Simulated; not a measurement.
```xyz
8
Lattice="3.799 0.000 0.000 -1.900 3.290 0.000 0.000 0.000 30.601" Properties=species:S:1:pos:R:3 subject="Stack of 1T-MgBr2 under alpha-Ga2Se3 ferroelectric layer, shifted by two thirds of the diagonal in a perpendicular field" method="plane-wave DFT, PBE-D3(BJ), built-in PAW (and 1 further level or step)" program="unnamed code" settings_of_one_run="cutoff 420 eV, 12×12×1 k-mesh, smearing width 0.02585 eV, 2 layers, PAW set soft 2" cost="4 runs, 9.9 min in all on 4 threads of Intel Xeon at 2.50GHz (Skylake/Cascade Lake), shared host (the runs of this entry)" notes="The program’s warnings: xc potential rough in thin density. Semilocal functionals give gaps that are too small, and excitons are not included. Spin-orbit coupling is left out." gap_without_field="1.05 eV" ionisation_energy_upper_face="6.02 eV" electron_affinity_upper_face="4.97 eV" step_between_the_vacuum_levels="1.24 eV" equivalent_conductor_thickness_atoms_held="12.6 Å"
Br    1.900    1.097    9.000
Mg    0.000    0.000   10.524
Br    0.000    2.194   12.043
Se    1.900    1.097   15.272
Ga    0.000    0.000   16.419
Se    0.000    0.000   18.761
Ga    0.000    2.194   20.350
Se    1.900    1.097   21.601
```

[Logs are printed without paths, hosts, clocks, repeated set-up lines and the standing remarks that a program may print on its own settings, such as how far it seeks lower states.]

[Hosts, paths, dates, database ids (printed as entryN), source tags and the programs' standing remarks are cut or masked in the printed files.]

[Maps of the electrostatic potential energy from the program leave out the sawtooth potential of an applied field or a dipole correction, so their vacuum need not be flat; planar profiles and work functions include it.]
